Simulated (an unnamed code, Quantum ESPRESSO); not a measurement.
# Calculated records

```json
{"subject": "Evanescent states of C, diamond type, lattice constant set to 3.411 Å", "lattice_ang": [[2.4119, 0.0, 0.0], [0.0, 2.4119, 0.0], [0.0, 0.0, 3.411]], "atoms": [["C", 0.0, 0.0, 0.0], ["C", 0.5, 0.0, 0.25], ["C", 0.5, 0.5, 0.5], ["C", 0.0, 0.5, 0.75]], "method": "plane-wave DFT, LDA, PseudoDojo norm-conserving pseudopotentials (and 2 further levels or steps)", "program": "Quantum ESPRESSO 7.5 and the unnamed code", "settings_of_one_run": "cutoff 74 Ry, fixed occupations, nbnd 12, SCF threshold 1.00e-9 Ry, dojo-sr-lda-0.4.1-standard potentials, 10×10×8 k-mesh, mpi ranks 2, pools 2, omp threads 1", "notes": "A semilocal gap is too small, often by a third to a half and by more in narrow-gap crystals, so real barriers decay faster.", "results": {"gap_on_the_scf_mesh": "4.49 eV", "smallest_kappa_at_mid_gap_among_the_four_k_points_at_the_zone_centre": "0.298 Å⁻¹", "peak_of_the_smallest_kappa_in_the_stop_band_at_the_zone_centre": "0.307 Å⁻¹", "peak_of_the_smallest_kappa_in_the_stop_band_at_1_over_4_0": "0.546 Å⁻¹", "energy_of_the_peak_at_the_zone_centre_over_the_highest_filled_level": "2.88 eV", "peak_at_the_zone_centre_by_dft": "0.308 Å⁻¹"}}
```

Measured cost of this study's runs, whether or not they are used above (LDA, C, 4 atoms), on shared hosts:

| program | run | k-mesh | cutoff | hardware | wall time |
| --- | --- | --- | --- | --- | --- |
| unnamed code | SCF and transmission | 10×10×8 | 420 eV | 2 threads of AMD EPYC 7R43 (Zen 3) | 2.3 s |

Each time is that of one step. Some steps read the files of earlier runs, which need not all be listed here.

[Logs are printed without paths, hosts, clocks, repeated set-up lines and the standing remarks that a program may print on its own settings, such as how far it seeks lower states.]

[Hosts, paths, dates, database ids (printed as entryN), source tags and the programs' standing remarks are cut or masked in the printed files.]

[Maps of the electrostatic potential energy from the unnamed code leave out the sawtooth potential of an applied field or a dipole correction, so their vacuum need not be flat; planar profiles and work functions include it.]
